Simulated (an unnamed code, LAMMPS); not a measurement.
# Glassy 29TiO2-71Al2O3 (mol %) (137 atoms): where an added charge goes, part 3 of 5

Aim: add and remove one electron in glassy 29TiO2-71Al2O3 (mol %) (137 atoms), with atoms held and relaxed, and read trapping energy and localisation.

unnamed code; Kohn-Sham DFT, RPBE, PAW (set soft_1), plane waves.

The cell: 9 Ti, 44 Al and 84 O. The quench rate of 100 K/ps is orders of magnitude faster than experiment. The starting topology of bonds comes from the classical model. The Brillouin zone is sampled at Γ only, in a cell whose shortest periodic width is 11 Å.

So far. Step 2 (Single point at the start): The r.m.s. force at the start is 1.1 eV/Å. Step 3 (Relaxation): The relaxation converged after 9 steps, 9.82 eV below its start, with a largest force component of 0.035 eV/Å.

## Step 5: An extra electron, atoms held

The electron count changes by one with the atoms held: a vertical process, on a uniform background, with spin and a narrow Fermi–Dirac smearing. Its energy against the neutral cell hangs on the program's zero of potential.

Input file input.yaml:

```yaml
crystal:
  lattice:
    - [11.46846, 0.0, 0.0]
    - [0.0, 11.46846, 0.0]
    - [0.0, 0.0, 11.46846]
  atoms:
    [... the 137 atom lines of step 4 ...]
total_charge: -1
kpoints:
  mp_grid: { grid: [1, 1, 1] }
hamiltonian:
  xc: rpbe
  pseudopotentials: { kind: paw, paw: { folder: soft_1 } }
scf:
  occupations: { method: fermi_dirac, width: 0.01 }
  lower_state_search: "off"
output:
  forces: true
  stress: true
  populations: true
  dos:
    method: { smearing: { sigma: 0.08 } }
    de: 0.1
    projected: { site_lists: { Al: [Al], O: [O], Ti: [Ti] } }
  eigenvalues: true
  write_density: true
  write_potential: true
  volumetric_format: npy
magnetization:
  spin_polarized: true
  initial_magnetization: 1
```

On the command line:

```sh
$ dft run input.yaml --threads 4 --pin off --max-ram 8192MiB --backend cpu --events-out ev --progress --plain --runs-dir out
```

Numbers of over 12 decimals in the logs are rounded to 6 here.

The program printed:

```text
[...]
Crystal: 137 atoms, lattice volume = 1508.396 Å³
Basis set: ecut = 420 eV, 29423 PW (Γ), exchange–correlation on 160×160×160 points (8 copies of the dense FFT grid, shifted against one another)
Bands: 510, of which v1, the nominal top of the filled ones, is band 373 counted from 1 (372 counted from 0)
Symmetry: 1 space group operations
[...]
k-points: 1
[...]
Starting moments: Σ|m| = 1 μB on 137 of 137 sites
[...]
SCF iter   1: F=—  HF=-94359.532522 eV  |F-HF|=—  |Δ(HF+E_count)|=         —  Δρ=5.85e-2 (↑5.85e-2 ↓5.66e-2)  dr2=2.75e2  dr2_m=4.85e-1  M=1.000 μB ∫|m|=1.051 μB  β_m=1.00  ethr=3.10e-3  ⟨swp⟩=6.0  Hψ=3804  notcnv=0  defer=206
[...]
spin=Collinear: Resta preconditioning applied to the charge; magnetization (m = ρ↑ − ρ↓) channel mixes plain (no charge-response kernel on spin).
SCF iter   2: F=—  HF=-94312.525982 eV  |F-HF|=—  |Δ(HF+E_count)|=         —  Δρ=3.30e-2 (↑3.30e-2 ↓3.22e-2)  dr2=8.53e1  dr2_m=3.26e-1  M=0.035 μB ∫|m|=0.233 μB  β_m=0.30  ethr=3.10e-3  ⟨swp⟩=2.5  Hψ=2300  notcnv=0  defer=261
[...]
spin=Collinear: Kerker preconditioning applied to the charge; magnetization (m = ρ↑ − ρ↓) channel mixes plain (no charge-response kernel on spin).
SCF iter   3: F=—  HF=-94302.305919 eV  |F-HF|=—  |Δ(HF+E_count)|=    1.02e1  Δρ=2.23e-2 (↑2.23e-2 ↓2.21e-2)  dr2=4.50e1  dr2_m=1.56e-1  M=0.067 μB ∫|m|=0.216 μB  β_m=0.30  ethr=3.10e-3  ⟨swp⟩=4.0  Hψ=1926  notcnv=0  defer=257
SCF iter   4: F=—  HF=-94297.282656 eV  |F-HF|=—  |Δ(HF+E_count)|=    5.02e0  Δρ=1.74e-2 (↑1.74e-2 ↓1.48e-2)  dr2=2.50e1  dr2_m=1.57e-1  M=1.000 μB ∫|m|=1.062 μB  β_m=0.30  ethr=3.10e-3  ⟨swp⟩=3.5  Hψ=2386  notcnv=0  defer=254
[...]
SCF iter  16: F=—  HF=-94294.276847 eV  |F-HF|=—  |Δ(HF+E_count)|=   1.24e-2  Δρ=3.73e-3 (↑3.73e-3 ↓8.15e-4)  dr2=4.50e-1  dr2_m=5.76e-2  M=1.000 μB ∫|m|=1.188 μB  β_m=0.30  ethr=1.37e-4  ⟨swp⟩=2.5  Hψ=1335  notcnv=0  defer=251
[...]
spin-set hold released at iteration 16 (site moments' squared step at or under half its running peak, from the soft ceiling on): the magnetisation degrees of freedom join the quasi-Newton model from the next iteration; the mixer history was flushed
SCF iter  17: F=—  HF=-94294.308400 eV  |F-HF|=—  |Δ(HF+E_count)|=   3.16e-2  Δρ=8.61e-3 (↑8.61e-3 ↓9.26e-4)  dr2=2.66e0  dr2_m=2.25e-1  M=1.000 μB ∫|m|=1.220 μB  β_m=0.16  ethr=6.04e-5  ⟨swp⟩=4.0  Hψ=2138  notcnv=0  defer=252  recentre
SCF iter  18: F=—  HF=-94294.279580 eV  |F-HF|=—  |Δ(HF+E_count)|=   2.88e-2  Δρ=4.53e-3 (↑4.53e-3 ↓6.93e-4)  dr2=6.37e-1  dr2_m=8.09e-2  M=1.000 μB ∫|m|=1.197 μB  β_m=0.15  ethr=6.04e-5  ⟨swp⟩=4.5  Hψ=1340  notcnv=0  defer=252
[...]
SCF iter  59: F=-94294.272814 eV  HF=-94294.272814 eV  |F-HF|=2.71e-8  |Δ(HF+E_count)|=  3.93e-10  Δρ=9.92e-7 (↑9.92e-7 ↓6.27e-8)  dr2=3.15e-8  dr2_m=3.49e-9  M=1.000 μB ∫|m|=1.205 μB  β_m=0.59  ethr=3.33e-12  ⟨swp⟩=4.0  Hψ=4032  notcnv=0
SCF iter  60: F=-94294.272814 eV  HF=-94294.272814 eV  |F-HF|=5.68e-9  |Δ(HF+E_count)|=  3.06e-10  Δρ=4.44e-7 (↑4.44e-7 ↓5.37e-8)  dr2=6.68e-9  dr2_m=6.97e-10  M=1.000 μB ∫|m|=1.205 μB  ethr=3.33e-12  ⟨swp⟩=4.0  Hψ=3819  notcnv=0
SCF 1 converged in 60 iterations: F = -94294.272814 eV  dr2 = 6.68e-9
[...]
SCF converged after 60 iterations
Magnetization: 1.0000 μB (373.0000 up, 372.0000 down)
Absolute magnetization: 1.2052 μB (∫|ρ↑−ρ↓|, with the PAW one-centre terms)
[...]
Per-site moments (μB) at R_I (Å): [(0.010964, 0.730377), (0.037757, 0.734336), (0.068209, 0.720591), (0.153351, 0.747187), (0.052490, 0.702523), [...]
Free energy (F): -94294.272814 eV
[...]
Internal energy: -94294.254500 eV  (E = F + TS)
E sigma→0 (E₀):  -94294.263657 eV
Entropy (-TS):   -0.018314 eV (-0.134 meV/atom)
Fermi energy:    9.064950 eV
[...]
Σ components = -94294.272814   (vs F -94294.272814, Δ=0.00e0)
--- Forces (eV/Å), atoms counted from 1 ---
  atom   1  Ti     0.02297008    -0.23212764     0.11304203
  atom   2  Ti     0.14787923    -0.17349343    -0.22961151
  atom   3  Ti    -0.00392243     0.01576167     0.02906776
  atom   4  Ti    -0.07516085    -0.00010513    -0.06702051
[...]
atom 137  O     -0.00177193    -0.05988559    -0.13623055
  max |Σ_I F_I| component: 4.61e-5 eV/Å
--- Stress (GPa, compression-positive) ---
        9.462303       0.659305      -0.736452
        0.659313      12.089160       0.663403
       -0.736467       0.663411      10.848559
  P = ⅓ Tr σ = 10.8000 GPa (108.000 kbar)
--- Band table (eV) ---
[...]
--- Löwdin populations: 137 sites ---
  site symbol       q [e]    m [muB]
     0     Ti     10.5566     0.0181
     1     Ti     10.5714     0.0625
     2     Ti     10.5143     0.1097
[...]
136      O      6.7807    -0.0015
  spilling = 0.006979 (of n_electrons = 745.000000)
```

The job ended after 2.2 min (4 threads of AMD EPYC 9R14 (Zen 4), shared host; peak memory 4 GiB; 8.5 min of CPU time).

An extra electron, atoms held: the energy stands 8.90 eV above that of the reference, with a moment of 1.00 μB.

The levels nearest the highest filled one (over half full), pooled over k-points and spins:

```
level less the highest filled one (eV)  occupation
                                -0.314           1
                                -0.314           1
                                     0           1
                                     0           1
                                  2.98       0.476
                                  2.98        0.37
                                  3.00       0.138
                                  3.02       0.015
```

Spin density in the bc plane at fractional x = 0.391, with atoms of Ti and Al and O within 0.2 Å of it.

Values in units of 1e-2 e/Å³, 13 rows by 16 columns, each cell a mean:
```
 0.0  0.0  0.0  0.0  0.0  0.0  0.0  0.0  0.0  0.0  0.0  0.0  0.0  0.0  0.0  0.0
 0.0  0.0  0.0  0.0  0.0  0.0  0.0  0.0  0.0  0.0  0.0  0.0  0.0  0.0  0.0  0.0
 0.0  0.0  0.0  0.0  0.0  0.0  0.0  0.0  0.0  0.0  0.0  0.0  0.0  0.0  0.0  0.0
 0.0  0.0  0.0  0.0  0.0  0.0  0.0  0.0  0.0  0.0  0.0  0.0  0.0  0.0  0.0  0.0
 0.0  0.0  0.0  0.0  0.0  0.0  0.0  0.0  0.0  0.0  0.0  0.0  0.0  0.0  0.0  0.0
 0.0  0.0  0.0  0.0  0.0  0.0  0.0  0.0  0.0  0.1  0.2  0.0  0.0  0.0  0.0  0.0
 0.0  0.0  0.0  0.0  0.0  0.0  0.0  0.0  0.0  3.2  4.7  0.2  0.0  0.0  0.0  0.0
 0.0  0.0  0.0  0.0  0.0  0.0 -0.1 -0.4  0.1  6.3  3.9  0.1  0.0  0.1  0.1  0.0
 0.0  0.0  0.0  0.0  0.0  0.0  0.0 -0.1  0.2  1.5  0.3 -0.6 -0.2  0.5  0.9  0.1
 0.0  0.0  0.0  0.0  0.0  0.0  0.0  0.0  0.0  0.1  0.0 -0.2 -0.1  0.1  0.2  0.0
 0.0  0.0  0.0  0.0  0.0  0.0  0.0  0.0  0.0  0.0  0.0  0.0  0.0  0.0  0.0  0.0
 0.0  0.0  0.0  0.0  0.0  0.0  0.0  0.0  0.0  0.0  0.0  0.0  0.0  0.0  0.0  0.0
 0.0  0.0  0.0  0.0  0.0  0.0  0.0  0.0  0.0  0.0  0.0  0.0  0.0  0.0  0.0  0.0
```
Columns run along b (11.5 Å), rows up along c (11.5 Å). Atoms in or near the plane, at fractional coordinates: Ti at (0.89, 0.33), Ti at (0.61, 0.43), Al at (0.58, 0.91), Al at (0.98, 0.07), Al at (0.20, 0.99), O at (0.73, 0.32), O at (0.32, 0.62), O at (0.69, 0.80), O at (0.67, 0.05), O at (0.45, 0.40), O at (0.28, 0.23), O at (0.45, 0.82).

## Step 6: An extra electron, atoms relaxed

The atoms now respond to the charge; the energy gained comes from screening by the atoms, from trapping if the charge localises, and from any strain left in the reference.

input.yaml, the sections that differ from step 5:

```yaml
output:
  forces: true
relax:
  f_tol: 0.05
  max_steps: 90
# crystal, total_charge, kpoints, hamiltonian, scf, magnetization: as in step 5
```

The program printed:

```text
[...]
Crystal: 137 atoms, lattice volume = 1508.396 Å³
Basis set: ecut = 420 eV, 29423 PW (Γ), exchange–correlation on 160×160×160 points (8 copies of the dense FFT grid, shifted against one another)
Bands: 510, of which v1, the nominal top of the filled ones, is band 373 counted from 1 (372 counted from 0)
Symmetry: 1 space group operations
[...]
k-points: 1
[...]
Starting moments: Σ|m| = 1 μB on 137 of 137 sites
[...]
SCF iter   1: F=—  HF=-94359.532522 eV  |F-HF|=—  |Δ(HF+E_count)|=         —  Δρ=5.85e-2 (↑5.85e-2 ↓5.66e-2)  dr2=2.75e2  dr2_m=4.85e-1  M=1.000 μB ∫|m|=1.051 μB  β_m=1.00  ethr=3.10e-3  ⟨swp⟩=6.0  Hψ=3804  notcnv=0  defer=206
[...]
SCF iter   4: F=—  HF=-94297.282635 eV  |F-HF|=—  |Δ(HF+E_count)|=    5.02e0  Δρ=1.74e-2 (↑1.74e-2 ↓1.48e-2)  dr2=2.50e1  dr2_m=1.57e-1  M=1.000 μB ∫|m|=1.062 μB  β_m=0.30  ethr=3.10e-3  ⟨swp⟩=3.5  Hψ=2386  notcnv=0  defer=254
[...]
SCF iter  16: F=—  HF=-94294.276826 eV  |F-HF|=—  |Δ(HF+E_count)|=   1.25e-2  Δρ=3.73e-3 (↑3.73e-3 ↓8.15e-4)  dr2=4.53e-1  dr2_m=5.76e-2  M=1.000 μB ∫|m|=1.188 μB  β_m=0.30  ethr=1.37e-4  ⟨swp⟩=2.5  Hψ=1335  notcnv=0  defer=251
[...]
SCF iter  18: F=—  HF=-94294.280288 eV  |F-HF|=—  |Δ(HF+E_count)|=   2.70e-2  Δρ=4.85e-3 (↑4.85e-3 ↓6.94e-4)  dr2=7.26e-1  dr2_m=9.07e-2  M=1.000 μB ∫|m|=1.198 μB  β_m=0.14  ethr=6.08e-5  ⟨swp⟩=5.5  Hψ=1357  notcnv=0  defer=249
[...]
SCF iter  42: F=—  HF=-94294.272819 eV  |F-HF|=—  |Δ(HF+E_count)|=   8.45e-7  Δρ=1.10e-4 (↑1.10e-4 ↓5.15e-6)  dr2=4.62e-4  dr2_m=4.04e-5  M=1.000 μB ∫|m|=1.205 μB  β_m=0.38  ethr=2.24e-8  ⟨swp⟩=2.0  Hψ=768  notcnv=0  defer=254  recentre
SCF iter  43: F=-94294.272809 eV  HF=-94294.272816 eV  |F-HF|=7.09e-6  |Δ(HF+E_count)|=   3.74e-6  Δρ=9.02e-6 (↑9.02e-6 ↓5.36e-6)  dr2=8.59e-6  dr2_m=2.00e-7  M=1.000 μB ∫|m|=1.205 μB  ethr=8.39e-9  ⟨swp⟩=1.0  Hψ=1794  notcnv=0
SCF 1 converged in 43 iterations: F = -94294.272809 eV  dr2 = 8.59e-6
[...]
relax step   1: F+E_penalty+E_count = -94294.27280852 eV  Δ(F+E_penalty+E_count) = +0.000e0 eV  max|allowed force component| = 6.723e-1 eV/Å  Δτ_max = 0.0000 Å  (43 SCF iters, dr2 threshold 6.25e-5 eV, accepted)
[...]
relax step   2: F+E_penalty+E_count = -94294.37485541 eV  Δ(F+E_penalty+E_count) = -1.020e-1 eV  max|allowed force component| = 4.410e-1 eV/Å  Δτ_max = 0.0259 Å  (16 SCF iters, dr2 threshold 2.82e-5 eV, accepted)
[...]
relax step   3: F+E_penalty+E_count = -94294.45422732 eV  Δ(F+E_penalty+E_count) = -7.937e-2 eV  max|allowed force component| = 1.953e-1 eV/Å  Δτ_max = 0.0336 Å  (30 SCF iters, dr2 threshold 1.22e-5 eV, accepted)
[...]
relax step   4: F+E_penalty+E_count = -94294.29896521 eV  Δ(F+E_penalty+E_count) = +1.553e-1 eV  max|allowed force component| = 5.516e-1 eV/Å  Δτ_max = 0.2000 Å  (17 SCF iters, dr2 threshold 7.49e-6 eV, rejected (line search))
[...]
relax step   5: F+E_penalty+E_count = -94294.48704637 eV  Δ(F+E_penalty+E_count) = -3.282e-2 eV  max|allowed force component| = 1.182e-1 eV/Å  Δτ_max = 0.0568 Å  (26 SCF iters, accepted)
[...]
relax step   6: F+E_penalty+E_count = -94294.45955791 eV  Δ(F+E_penalty+E_count) = +2.749e-2 eV  max|allowed force component| = 2.781e-1 eV/Å  Δτ_max = 0.1000 Å  (17 SCF iters, dr2 threshold 2.74e-6 eV, rejected (line search))
[...]
relax step   7: F+E_penalty+E_count = -94294.49498711 eV  Δ(F+E_penalty+E_count) = -7.941e-3 eV  max|allowed force component| = 4.598e-2 eV/Å  Δτ_max = 0.0441 Å  (25 SCF iters, accepted)
SCF converged after 25 iterations
Magnetization: 1.0000 μB (373.0000 up, 372.0000 down)
Absolute magnetization: 1.1552 μB (∫|ρ↑−ρ↓|, with the PAW one-centre terms)
[...]
Per-site moments (μB) at R_I (Å): [(0.00117395, 0.727556), (0.00222106, 0.733035), (0.00112655, 0.720795), (0.216015, 0.751522), (0.019856, 0.704447), [...]
Free energy (F): -94294.494987 eV
[...]
Internal energy: -94294.481884 eV  (E = F + TS)
E sigma→0 (E₀):  -94294.488436 eV
Entropy (-TS):   -0.013103 eV (-0.096 meV/atom)
Fermi energy:    8.809450 eV
[...]
Σ components = -94294.494987   (vs F -94294.494987, Δ=0.00e0)
--- Forces (eV/Å), atoms counted from 1 ---
  atom   1  Ti     0.01726953     0.00387025    -0.00654885
  atom   2  Ti     0.01497929    -0.00506879    -0.00307654
  atom   3  Ti     0.01015691    -0.01706011    -0.01255732
  atom   4  Ti    -0.00851599    -0.00893095     0.00994069
[...]
atom 137  O     -0.01573646    -0.00249057     0.00489531
  max |Σ_I F_I| component: 6.02e-5 eV/Å
--- Relaxed structure (7 steps of the walk, 5 accepted, 0 SCFs on fresh bases) ---
  F+E_penalty+E_count = -94294.49498711 eV   max|allowed force component| = 4.598e-2 eV/Å
  atoms:
    - { symbol: Ti, position: [0.406287, 0.889915, 0.325421] }
    - { symbol: Ti, position: [0.178628, 0.738133, 0.576217] }
    - { symbol: Ti, position: [0.133190, 0.514543, 0.156725] }
    - { symbol: Ti, position: [0.735896, 0.092766, 0.945109] }
[...]
- { symbol: O, position: [0.075969, 0.416293, 0.031420] }
```

The job ended after 5.5 min (4 threads; peak memory 3.9 GiB).

The relaxation converged after 7 steps, 0.222 eV below its start, with a largest force component of 0.046 eV/Å.

An extra electron, atoms relaxed: the energy stands 8.68 eV above that of the reference, with a moment of 1.00 μB.

(Part 3 of 5 ends here.)

[Logs are printed without paths, hosts, clocks, repeated set-up lines and the standing remarks that a program may print on its own settings, such as how far it seeks lower states.]

[Hosts, paths, dates, database ids (printed as entryN), source tags and the programs' standing remarks are cut or masked in the printed files.]
